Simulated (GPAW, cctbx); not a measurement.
## ZnSnSb2: what bonding does to one electron reflection, worked out

ZnSnSb2, I-42d (no. 122), a = 6.3691 Å, b = 6.3691 Å, c = 12.8007 Å, α = 90.00°, β = 90.00°, γ = 90.00°.

```
atom  mult.       x    y    z
 Sb1      8  0.7762  1/4  1/8
 Sn1      4     1/2    0  1/4
 Zn1      4       0  1/2  1/4
```

The structure was built from the chalcopyrite structure type, with a starting volume within about 10 % of a database entry's, and then relaxed; it need not be the stable form.

A DFT run (GPAW, PBE, 450 eV, 4×4×4 k-points, Fermi–Dirac width 0.1 eV) gives the static X-ray structure factor of 200 as 65.294 e for the conventional cell; superposed free atoms give 64.724 e. **Problem.** Find the Fourier component V of the crystal potential and the two-beam extinction distance at 120 kV in both cases.

## Step 1: Geometry

The cell volume is Ω = 519.27 Å³ and d(200) = 3.1846 Å, so g = 1/d = 0.3140 Å⁻¹.

## Step 2: The nuclei

Electrons feel nuclei as well as electrons, so the nuclear charges are summed with the same phases.

Phase sums Σ exp(2πi h·x), turned so that the total is real and positive: Sb +7.785, Sn -4.000, Zn -4.000. Then F_Z = 51 × (+7.785) + 50 × (-4.000) + 30 × (-4.000) = 77.05 e. The electron term has the same sign for this reflection.

## Step 3: Mott–Bethe

Poisson's equation, term by term, gives V = (e/4πε₀)(F_Z − F)/(πΩg²), with e/4πε₀ = 14.3996 V Å.

The prefactor is 14.3996 × 3.1846²/(π × 519.27) = 0.08952 V per electron. Free atoms: (77.05 − 64.724) × 0.08952 = 1.103 V. Crystal: (77.05 − 65.294) × 0.08952 = 1.052 V. F changes by +0.88 % and V by -4.6 %: the same 0.57 e is measured against F_Z − F = 12.3 e in place of F = 64.7 e.

## Step 4: Extinction distance

In the two-beam case ξ = 1/(λU) with U = 2γm₀eV/h², that is ξ = 150.41 V Å²/(γλV).

At 120 kV, λ = 0.03349 Å and γ = 1.2348. Free atoms: ξ = 3296 Å. Crystal: ξ = 3456 Å. The thickness fringes go as sin²(πt/ξ), so the two patterns slip by a quarter of a period when t|1/ξ₁ − 1/ξ₀| = 1/4, at t ≈ 1782 nm, thicker than usual samples. Thermal motion, absorption and many-beam coupling, left out here, change a real pattern.

## Step 5: Answer

V(200) is 1.05 V against 1.10 V, and ξ is 3456 against 3296 Å. Limits: static atoms, two beams.

Measured cost of the runs behind these results (ZnSnSb2), on shared hosts:

| program | run | level | atoms | k-mesh | cutoff | hardware | wall time |
| --- | --- | --- | --- | --- | --- | --- | --- |
| GPAW | relaxation | PBE | 8 | 4×4×4 | 570 eV | 4 MPI ranks of Arm Neoverse V2 | 18 min |
| GPAW | SCF and density | PBE | 8 | 4×4×4 | 450 eV | 4 MPI ranks of Arm Neoverse V2 | 64 s |
| cctbx | structure factors | – | – | – | – | 1 thread of Arm Neoverse V2 | 0.29 s |

Each time is that of one step. Some steps read the files of earlier runs, which need not all be listed here.

[Outputs are excerpts: Python notices, other lines and further rows are left out; steps that failed or that the build refused (PBEsol, TPSS) are not shown.]

[Logs are printed without paths, hosts, clocks, repeated set-up lines and the standing remarks that a program may print on its own settings, such as how far it seeks lower states.]
